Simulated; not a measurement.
**Structural relaxation of twisted h-SiC/h-AlN monolayer on bilayer, 27.80° (78 atoms)**

Wanted: the relaxed structure of twisted h-SiC/h-AlN monolayer on bilayer, 27.80° (78 atoms) and its electronic structure.

Method: Kohn-Sham DFT, PBE+D3(BJ), PAW (set soft_2), plane waves.

## (1) The structure

The cell holds 78 atoms: 26 Si, 26 C, 13 Al and 13 N. Cell: a = 11.231 Å, b = 11.231 Å, c = 18.580 Å, α = 90.0°, β = 90.0°, γ = 120.0°. It derives from SiC and AlN. h-SiC (a = 3.1 Å) under h-AlN (a = 3.13 Å), monolayer on bilayer, commensurate cell of 13 unit cells a layer, twist 27.80 deg, both strained to the mean lattice constant; facing planes 3.19, 3.39 Å apart; 12 Å of vacuum; layers as built, displaced by a Gaussian of 0.01 Å. Regions: layer 1, 26 atoms (13 Si and 13 C); layer 2, 26 atoms (13 Si and 13 C); layer 3, 26 atoms (13 Al and 13 N). Vacuum lies along c.

Structure file:

```cif
data_structure
_symmetry_space_group_name_H-M 'P 1'
_symmetry_Int_Tables_number 1
_cell_length_a 11.2313
_cell_length_b 11.2313
_cell_length_c 18.5800
_cell_angle_alpha 90.000
_cell_angle_beta 90.000
_cell_angle_gamma 120.000
_cell_volume 2029.72
loop_
_atom_site_label
_atom_site_type_symbol
_atom_site_fract_x
_atom_site_fract_y
_atom_site_fract_z
_atom_site_occupancy
Si1 Si 0.12921 0.17975 0.32384 1
C2 C 0.17854 0.05094 0.32337 1
Si3 Si 0.20581 0.48788 0.32338 1
C4 C 0.25726 0.35848 0.32316 1
Si5 Si 0.28226 0.79498 0.32304 1
C6 C 0.33325 0.66618 0.32249 1
Si7 Si 0.35846 0.10207 0.32355 1
C8 C 0.40856 0.97543 0.32172 1
Si9 Si 0.43746 0.41160 0.32240 1
C10 C 0.48814 0.28325 0.32270 1
Si11 Si 0.51447 0.71875 0.32290 1
C12 C 0.56309 0.58946 0.32347 1
Si13 Si 0.59033 0.02541 0.32223 1
C14 C 0.64353 0.89892 0.32327 1
Si15 Si 0.66714 0.33166 0.32385 1
C16 C 0.71736 0.20480 0.32340 1
Si17 Si 0.74317 0.64093 0.32184 1
C18 C 0.79479 0.51334 0.32336 1
Si19 Si 0.82101 0.94957 0.32214 1
C20 C 0.87218 0.82091 0.32204 1
Si21 Si 0.89700 0.25750 0.32217 1
C22 C 0.94866 0.12816 0.32387 1
Si23 Si 0.97370 0.56226 0.32302 1
C24 C 0.02467 0.43584 0.32353 1
Si25 Si 0.05074 0.87100 0.32266 1
C26 C 0.10164 0.74307 0.32240 1
Si27 Si 0.25778 0.35985 0.49523 1
C28 C 0.30837 0.23121 0.49414 1
Si29 Si 0.33283 0.66577 0.49389 1
C30 C 0.38327 0.53878 0.49491 1
Si31 Si 0.40998 0.97536 0.49440 1
C32 C 0.46162 0.84606 0.49543 1
Si33 Si 0.48575 0.28044 0.49384 1
C34 C 0.53704 0.15381 0.49534 1
Si35 Si 0.56567 0.59101 0.49421 1
C36 C 0.61483 0.46118 0.49345 1
Si37 Si 0.64116 0.89758 0.49468 1
C38 C 0.69296 0.77083 0.49459 1
Si39 Si 0.71705 0.20446 0.49549 1
C40 C 0.76966 0.07656 0.49423 1
Si41 Si 0.79438 0.51337 0.49454 1
C42 C 0.84619 0.38609 0.49484 1
Si43 Si 0.87109 0.81951 0.49533 1
C44 C 0.92247 0.69003 0.49467 1
Si45 Si 0.94782 0.12752 0.49510 1
C46 C 0.99919 0.00072 0.49428 1
Si47 Si 0.02634 0.43712 0.49428 1
C48 C 0.07644 0.30589 0.49428 1
Si49 Si 0.10227 0.74318 0.49439 1
C50 C 0.15300 0.61514 0.49442 1
Si51 Si 0.17684 0.04995 0.49423 1
C52 C 0.23145 0.92185 0.49350 1
Al53 Al 0.74298 0.10297 0.67686 1
N54 N 0.79487 0.28268 0.67859 1
Al55 Al 0.66752 0.33421 0.67725 1
N56 N 0.71792 0.51386 0.67705 1
Al57 Al 0.43588 0.02474 0.67647 1
N58 N 0.48746 0.20646 0.67754 1
Al59 Al 0.58920 0.56462 0.67669 1
N60 N 0.64045 0.74262 0.67616 1
Al61 Al 0.35813 0.25616 0.67667 1
N62 N 0.41039 0.43538 0.67645 1
Al63 Al 0.12735 0.94782 0.67803 1
N64 N 0.17827 0.12696 0.67685 1
Al65 Al 0.51207 0.79529 0.67679 1
N66 N 0.56505 0.97544 0.67681 1
Al67 Al 0.27999 0.48567 0.67747 1
N68 N 0.33232 0.66755 0.67790 1
Al69 Al 0.05169 0.17882 0.67697 1
N70 N 0.10363 0.35984 0.67619 1
Al71 Al 0.82292 0.87248 0.67735 1
N72 N 0.87119 0.04900 0.67758 1
Al73 Al 0.20442 0.71819 0.67627 1
N74 N 0.25516 0.89562 0.67709 1
Al75 Al 0.97320 0.40944 0.67780 1
N76 N 0.02478 0.58877 0.67675 1
Al77 Al 0.89894 0.63945 0.67646 1
N78 N 0.94972 0.82048 0.67730 1
```

What the set-up can't give: The Brillouin zone is sampled at Γ only, in a cell whose shortest periodic width is 10 Å.

## (2) Single point at the start

The forces at the start show how far the geometry lies from a minimum of this functional.

Contents of input.yaml:

```yaml
crystal:
  lattice:
    - [11.2313, 0.0, 0.0]
    - [-5.61565, 9.72659, 0.0]
    - [0.0, 0.0, 18.58]
  atoms:
    - { symbol: Si, position: [0.12921, 0.17975, 0.32384] }
    - { symbol: C, position: [0.17854, 0.05094, 0.32337] }
    - { symbol: Si, position: [0.20581, 0.48788, 0.32338] }
    - { symbol: C, position: [0.25726, 0.35848, 0.32316] }
    [... 68 atom lines left out ...]
    - { symbol: Al, position: [0.20442, 0.71819, 0.67627] }
    - { symbol: "N", position: [0.25516, 0.89562, 0.67709] }
    - { symbol: Al, position: [0.9732, 0.40944, 0.6778] }
    - { symbol: "N", position: [0.02478, 0.58877, 0.67675] }
    - { symbol: Al, position: [0.89894, 0.63945, 0.67646] }
    - { symbol: "N", position: [0.94972, 0.82048, 0.6773] }
kpoints:
  mp_grid: { grid: [1, 1, 1] }
hamiltonian:
  xc: pbe
  dispersion: d3bj
scf:
  occupations: { method: fixed }
output:
  forces: true
  populations: intrinsic
  dos:
    method: { smearing: { sigma: 0.08 } }
    de: 0.1
    projected:
      site_lists:
        Al: [Al]
        C: [C]
        "N": ["N"]
        Si: [Si]
        layer_1: [0, 1, 2, 3, 4, 5, 6, 7, 8, 9, 10, 11, 12, 13, 14, 15, 16, 17, 18, 19, 20, 21, 22, 23, 24, 25]
        layer_2: [26, 27, 28, 29, 30, 31, 32, 33, 34, 35, 36, 37, 38, 39, 40, 41, 42, 43, 44, 45, 46, 47, 48, 49, 50, 51]
        layer_3: [52, 53, 54, 55, 56, 57, 58, 59, 60, 61, 62, 63, 64, 65, 66, 67, 68, 69, 70, 71, 72, 73, 74, 75, 76, 77]
  eigenvalues: true
```

Run with:

```
> dft run input.yaml --threads 4 --pin off --max-ram 8192MiB --backend cpu --events-out ev --progress --plain --runs-dir out
```

Numbers of over 12 decimals in the logs are rounded to 6 here.

Output:

```text
Engine: dft, aarch64-unknown-linux-gnu
Pseudopotentials: kind: paw
Pseudopotential: Si, paw, valence charge 4, recommended cutoff 420 eV (normal), Si.paw
Pseudopotential: C, paw, valence charge 4, recommended cutoff 420 eV (normal), C.paw
Pseudopotential: Al, paw, valence charge 3, recommended cutoff 420 eV (normal), Al.paw
Pseudopotential: N, paw, valence charge 5, recommended cutoff 420 eV (normal), N.paw
[... 5 lines on functional and potentials left out ...]
Crystal: 78 atoms, lattice volume = 2029.721 Å³
Basis set: ecut = 420 eV, 39681 PW (Γ), exchange–correlation on 160×160×250 points (8 copies of the dense FFT grid, shifted against one another)
Bands: 234, of which v1, the nominal top of the filled ones, is band 156 counted from 1 (155 counted from 0)
Symmetry: 1 space group operations
Space group: P1 (ITA 1), of the structure as read, at distance tolerance 1.3e-4 Å
k-points: 1
[... 9 lines on functional and potentials left out ...]
Initial density: superposition of atomic densities (neutral atoms: chi_scale 0, normalization atom), corrected by the library's trained network
Initial wavefunctions: pseudopotential atomic-orbital guess
Functional: x = pbe(κ = 0.804, μ = 0.219515), c = pbe(β = 0.066725)
SCF iter   1: F=—  HF=-35056.093060 eV  |F-HF|=—  |Δ(HF+E_count)|=         —  Δρ=2.46e-3  dr2=2.08e-1  ethr=1.77e-3  ⟨swp⟩=6.0  Hψ=1020  notcnv=0  defer=73
preconditioner: auto → Resta (q_TF=auto, 1.997 Å⁻¹)  ε∞=2.9  [insulator: Δε(μ)=2.191 eV  Ē_g=10.435 eV  n_scr=286 (ndim 8)  ℏωp=14.6 eV  f_vac=0.427  ε∞_Penn≈2.9  vacuum switching on, ρ_ref=7.9e-3 e/Å³]
SCF iter   2: F=—  HF=-35056.075156 eV  |F-HF|=—  |Δ(HF+E_count)|=   1.79e-2  Δρ=1.22e-3  dr2=4.26e-2  ethr=6.68e-5  ⟨swp⟩=3.0  Hψ=395  notcnv=0  defer=76
SCF iter   3: F=—  HF=-35056.081184 eV  |F-HF|=—  |Δ(HF+E_count)|=   6.03e-3  Δρ=4.81e-4  dr2=6.97e-3  ethr=1.36e-5  ⟨swp⟩=4.0  Hψ=322  notcnv=0  defer=76
SCF iter   4: F=—  HF=-35056.082291 eV  |F-HF|=—  |Δ(HF+E_count)|=   1.11e-3  Δρ=1.40e-4  dr2=4.02e-4  ethr=2.24e-6  ⟨swp⟩=2.0  Hψ=275  notcnv=0  defer=76
SCF iter   5: F=—  HF=-35056.082452 eV  |F-HF|=—  |Δ(HF+E_count)|=   1.61e-4  Δρ=8.26e-5  dr2=1.54e-4  ethr=1.29e-7  ⟨swp⟩=2.0  Hψ=318  notcnv=0  defer=76
SCF iter   6: F=—  HF=-35056.082441 eV  |F-HF|=—  |Δ(HF+E_count)|=   1.05e-5  Δρ=1.67e-5  dr2=5.76e-6  ethr=4.93e-8  ⟨swp⟩=2.0  Hψ=317  notcnv=0  defer=72
SCF iter   7: F=—  HF=-35056.082762 eV  |F-HF|=—  |Δ(HF+E_count)|=   3.21e-4  Δρ=9.03e-6  dr2=1.80e-6  ethr=1.85e-9  ⟨swp⟩=2.0  Hψ=390  notcnv=0  defer=72
SCF iter   8: F=—  HF=-35056.082762 eV  |F-HF|=—  |Δ(HF+E_count)|=   1.22e-8  Δρ=2.63e-6  dr2=1.13e-7  ethr=5.78e-10  ⟨swp⟩=2.0  Hψ=317  notcnv=0  defer=72
SCF iter   9: F=-35056.082762 eV  HF=-35056.082762 eV  |F-HF|=4.03e-9  |Δ(HF+E_count)|=   8.10e-8  Δρ=6.77e-7  dr2=1.33e-8  ethr=3.21e-11  ⟨swp⟩=26.0  Hψ=2294  notcnv=0
SCF 1 converged in 9 iterations: F = -35056.082762 eV  dr2 = 1.33e-8
  greatest PAW one-centre occupation: 0.792 electrons in one spin orbital (limit 2), on the N atom at site 75 (counted from 0), in its partial waves of l = 0
SCF converged after 9 iterations
Free energy (F): -35056.082762 eV
Harris-Foulkes:  -35056.082762 eV  (|F-HF|=4.03e-9)
Internal energy: -35056.082762 eV  (E = F + TS)
E sigma→0 (E₀):  -35056.082762 eV
Fermi energy:    0.603884 eV
--- Per-component energies (eV) ---
  E_band       = -1535.284795
  E_kinetic    = 5441.841888
  E_local      = -68477.334073  (includes V_loc(G=0)·N_el)
  E_nonlocal   = 2091.680031
  E_hartree    = 32045.699623
  E_xc         = -3993.450212
  E_vxc        = -4144.522238  (∫ρ·V_xc dr)
  E_paw        = -23648.692889  (= ΣΔE_a)
  E_vpaw       = -538.338164  (= ΣTr[D̂ρ^β])
  E_aug_tail   = 0.001597  (compensation charges beyond the density's cutoff)
  E_ewald      = 21498.943184
  E_disp       = -14.771910  (pairwise vdW)
  E_smearing   = -0.000000  (= −TS)
  E_closure    = 0.000000  (closes the sum)
  Σ components = -35056.082762   (vs F -35056.082762, Δ=0.00e0)
--- Forces (eV/Å), atoms counted from 1 ---
  atom   1  Si    -0.35598002    -0.07440826     0.11615333
  atom   2  C      0.24761001    -0.07643304    -0.02184469
  atom   3  Si    -0.04783363    -0.51650355     0.12445169
  atom   4  C     -0.17822066     0.37340955    -0.07523366
  atom   5  Si    -0.28393358    -0.04404592     0.08020175
  atom   6  C      0.23616535     0.44526592    -0.01246234
  atom   7  Si    -0.39079941     0.63887739     0.05350698
  atom   8  C      1.04613257    -0.39848765     0.00947605
  atom   9  Si    -0.22533423    -0.46786092     0.23223608
  atom  10  C      0.06270621    -0.41164715    -0.00289802
  atom  11  Si    -0.37490138     0.06733236     0.15947908
  atom  12  C      0.36375807     0.38463562    -0.13682209
  atom  13  Si    -0.53702751    -0.07170786     0.22070997
  atom  14  C     -0.56613548    -0.38310935    -0.13791296
[...]
atom  77  Al    -0.82968811     0.39239918    -0.22738644
  atom  78  N     -0.06776306    -0.42373989     0.07597350
  max |Σ_I F_I| component: 2.56e-4 eV/Å
--- Band table (eV) ---
  k-point 0: bands = ["-13.5223", "-13.3986", "-12.8796", "-12.7314", [... 218 levels ...], "6.5156", "6.5401", "6.5611", "6.5683", "6.6442", "6.9726", "7.0445", "7.0653", "7.0905", "7.1744", "7.1918", "7.2571"]
--- intrinsic populations: 78 sites ---
  site symbol       q [e]
     0     Si      2.9210
     1      C      5.0526
     2     Si      2.9255
[...]
77      N      6.1570
  spilling = -0.000000 (of n_electrons = 312.000000)
```

Elapsed: 22 s, on 4 threads of Arm Neoverse V1, shared host; peak memory 1.9 GiB.

Read from the output:

- free energy: -35056.0828 eV
- free energy per atom: -449.4370 eV/atom
- SCF cycles: 9
- r.m.s. force component: 0.3203 eV/Å
- longest force: 1.119 eV/Å
- Fermi energy: 0.6039 eV
- gap (highest filled to lowest empty level): 2.078 eV

The r.m.s. force component of 0.32 eV/Å sets the starting point.

Length of the force by element:

```csv
element,coordination,atoms,mean length of the force (eV/Å),spread,least,most
Al,all,13,0.531,0.253,0.275,1.05
C,all,26,0.516,0.215,0.147,1.12
N,all,13,0.498,0.19,0.251,0.884
Si,all,26,0.514,0.178,0.192,0.866
```

## (3) Relaxation

The atoms are relaxed in the fixed cell, aiming at the force tolerance of the input.

input.yaml, the sections that differ from step 2:

```yaml
output:
  forces: true
relax:
  f_tol: 0.03
  max_steps: 200
# crystal, kpoints, hamiltonian, scf: as in step 2
```

Output:

```text
[...]
Crystal: 78 atoms, lattice volume = 2029.721 Å³
Basis set: ecut = 420 eV, 39681 PW (Γ), exchange–correlation on 160×160×250 points (8 copies of the dense FFT grid, shifted against one another)
Bands: 234, of which v1, the nominal top of the filled ones, is band 156 counted from 1 (155 counted from 0)
Symmetry: 1 space group operations
[...]
k-points: 1
[...]
SCF iter   1: F=—  HF=-35056.090099 eV  |F-HF|=—  |Δ(HF+E_count)|=         —  Δρ=2.46e-3  dr2=2.12e-1  ethr=1.77e-3  ⟨swp⟩=6.0  Hψ=995  notcnv=0  defer=73
[...]
SCF iter   3: F=—  HF=-35056.081160 eV  |F-HF|=—  |Δ(HF+E_count)|=   6.26e-3  Δρ=4.83e-4  dr2=7.17e-3  ethr=1.35e-5  ⟨swp⟩=3.0  Hψ=283  notcnv=0  defer=42
automatic band count: iteration 3 solves 200 bands in place of 234: the levels show a gap, and the empty bands left out lie too high to hold charge; the band table lists the bands solved (type scf.n_extra_bands for more)
SCF iter   4: F=—  HF=-35056.082597 eV  |F-HF|=—  |Δ(HF+E_count)|=   1.44e-3  Δρ=1.33e-4  dr2=3.57e-4  ethr=2.30e-6  ⟨swp⟩=2.0  Hψ=358  notcnv=0  defer=42
[...]
SCF iter   6: F=-35056.082760 eV  HF=-35056.082759 eV  |F-HF|=1.45e-6  |Δ(HF+E_count)|=   1.96e-5  Δρ=1.62e-5  dr2=5.43e-6  ethr=7.21e-9  ⟨swp⟩=3.0  Hψ=833  notcnv=0
SCF 1 converged in 6 iterations: F = -35056.082760 eV  dr2 = 5.43e-6
[...]
relax step   1: F+E_penalty+E_count = -35056.08276029 eV  Δ(F+E_penalty+E_count) = +0.000e0 eV  max|allowed force component| = 1.046e0 eV/Å  Δτ_max = 0.0000 Å  (6 SCF iters, dr2 threshold 2.25e-5 eV, accepted)
[... from here on, the SCF cycles and remarks between the steps are left out ...]
relax step   2: F+E_penalty+E_count = -35056.40398163 eV  Δ(F+E_penalty+E_count) = -3.212e-1 eV  max|allowed force component| = 5.283e-1 eV/Å  Δτ_max = 0.1917 Å  (7 SCF iters, dr2 threshold 6.84e-5 eV, accepted)
relax step   3: F+E_penalty+E_count = -35056.50158494 eV  Δ(F+E_penalty+E_count) = -9.760e-2 eV  max|allowed force component| = 3.702e-1 eV/Å  Δτ_max = 0.0622 Å  (6 SCF iters, dr2 threshold 1.74e-5 eV, accepted)
relax step   4: F+E_penalty+E_count = -35056.63734169 eV  Δ(F+E_penalty+E_count) = -1.358e-1 eV  max|allowed force component| = 1.240e-1 eV/Å  Δτ_max = 0.1940 Å  (7 SCF iters, dr2 threshold 3.49e-5 eV, accepted)
relax step   5: F+E_penalty+E_count = -35056.66698387 eV  Δ(F+E_penalty+E_count) = -2.964e-2 eV  max|allowed force component| = 2.478e-1 eV/Å  Δτ_max = 0.1211 Å  (8 SCF iters, dr2 threshold 1.72e-6 eV, accepted)
relax step   6: F+E_penalty+E_count = -35056.72971550 eV  Δ(F+E_penalty+E_count) = -6.273e-2 eV  max|allowed force component| = 5.657e-1 eV/Å  Δτ_max = 0.1825 Å  (7 SCF iters, dr2 threshold 6.89e-6 eV, accepted)
relax step   7: F+E_penalty+E_count = -35056.85610769 eV  Δ(F+E_penalty+E_count) = -1.264e-1 eV  max|allowed force component| = 7.117e-1 eV/Å  Δτ_max = 0.1027 Å  (6 SCF iters, dr2 threshold 1.00e-4 eV, accepted)
relax step   8: F+E_penalty+E_count = -35056.96619190 eV  Δ(F+E_penalty+E_count) = -1.101e-1 eV  max|allowed force component| = 8.483e-1 eV/Å  Δτ_max = 0.0770 Å  (5 SCF iters, dr2 threshold 1.00e-4 eV, accepted)
relax step   9: F+E_penalty+E_count = -35057.04614915 eV  Δ(F+E_penalty+E_count) = -7.996e-2 eV  max|allowed force component| = 8.547e-1 eV/Å  Δτ_max = 0.0444 Å  (5 SCF iters, dr2 threshold 1.00e-4 eV, accepted)
relax step  10: F+E_penalty+E_count = -35057.06538809 eV  Δ(F+E_penalty+E_count) = -1.924e-2 eV  max|allowed force component| = 1.985e0 eV/Å  Δτ_max = 0.1948 Å  (6 SCF iters, dr2 threshold 1.00e-4 eV, accepted)
relax step  11: F+E_penalty+E_count = -35057.19429480 eV  Δ(F+E_penalty+E_count) = -1.289e-1 eV  max|allowed force component| = 5.682e-2 eV/Å  Δτ_max = 0.0776 Å  (5 SCF iters, dr2 threshold 1.00e-4 eV, accepted)
relax step  12: F+E_penalty+E_count = -35057.19430469 eV  Δ(F+E_penalty+E_count) = -9.882e-6 eV  max|allowed force component| = 5.661e-2 eV/Å  Δτ_max = 0.0000 Å  (5 SCF iters, accepted)
relax step  13: F+E_penalty+E_count = -35057.19720656 eV  Δ(F+E_penalty+E_count) = -2.902e-3 eV  max|allowed force component| = 2.023e-2 eV/Å  Δτ_max = 0.0142 Å  (7 SCF iters, accepted)
SCF converged after 7 iterations
Free energy (F): -35057.197207 eV
[...]
Internal energy: -35057.197207 eV  (E = F + TS)
E sigma→0 (E₀):  -35057.197207 eV
Fermi energy:    0.662269 eV
[...]
--- Forces (eV/Å), atoms counted from 1 ---
  atom   1  Si     0.00317656     0.00229615    -0.00076511
  atom   2  C     -0.00075565     0.00012610     0.00374688
  atom   3  Si     0.00119845     0.00097658    -0.00253209
  atom   4  C      0.00077633    -0.00075912    -0.00221667
  atom   5  Si     0.00055241    -0.00083584    -0.00224908
  atom   6  C     -0.00060760    -0.00016381    -0.00735508
  atom   7  Si    -0.00020705    -0.00472961    -0.00377292
  atom   8  C     -0.00129324     0.00177965     0.00317551
  atom   9  Si    -0.00271211    -0.00077305     0.00015992
  atom  10  C      0.00362288     0.00384768     0.00288712
  atom  11  Si     0.00000225     0.00056317    -0.00273810
  atom  12  C      0.00077272    -0.00097617     0.00299999
  atom  13  Si     0.00315191    -0.00487706     0.00068425
  atom  14  C     -0.00041372     0.00072231    -0.00334747
[...]
atom  77  Al     0.00222083    -0.00423412    -0.01552650
  atom  78  N     -0.00291282    -0.00292084     0.00897207
  max |Σ_I F_I| component: 3.65e-4 eV/Å
--- Relaxed structure (13 steps of the walk, 13 accepted, 0 SCFs on fresh bases) ---
  F+E_penalty+E_count = -35057.19720656 eV   max|allowed force component| = 2.023e-2 eV/Å
  atoms:
    - { symbol: Si, position: [0.127568, 0.179293, 0.332955] }
    - { symbol: C, position: [0.179358, 0.051732, 0.330484] }
    - { symbol: Si, position: [0.205896, 0.488471, 0.336369] }
    - { symbol: C, position: [0.256288, 0.359001, 0.335910] }
[...]
- { symbol: N, position: [0.947726, 0.820571, 0.670410] }
```

Wall time 1.8 min (4 threads); peak memory 1.8 GiB.

The steps of the relaxation:

```csv
step,energy less that of the first step (eV),largest force component (eV/Å)
1,0.0000,1.0461
2,-0.3212,0.5283
3,-0.4188,0.3702
4,-0.5546,0.1240
5,-0.5842,0.2478
6,-0.6470,0.5657
7,-0.7733,0.7117
8,-0.8834,0.8483
9,-0.9634,0.8547
10,-0.9826,1.9850
11,-1.1115,0.0568
12,-1.1115,0.0566
13,-1.1144,0.0202
```

The atoms that moved most (Å):

```csv
atom,dx,dy,dz,length
N68,0.017,-0.010,-0.971,0.971
Si29,-0.001,0.008,0.550,0.550
Al67,0.058,-0.026,-0.507,0.511
Al65,0.024,0.050,-0.492,0.495
Al73,-0.045,-0.022,-0.484,0.486
Si11,-0.029,-0.011,0.250,0.252
C26,0.006,0.004,0.250,0.250
C8,0.026,-0.014,0.247,0.249
```

The relaxation changed the energy by -14.3 meV/atom, and atoms moved by 0.21 Å r.m.s., 0.97 Å at most.

[end of part 1 of 2]

[Logs are printed without paths, hosts, clocks, repeated set-up lines and the standing remarks that a program may print on its own settings, such as how far it seeks lower states.]

[Hosts, paths, dates, database ids (printed as entryN), source tags and the programs' standing remarks are cut or masked in the printed files.]
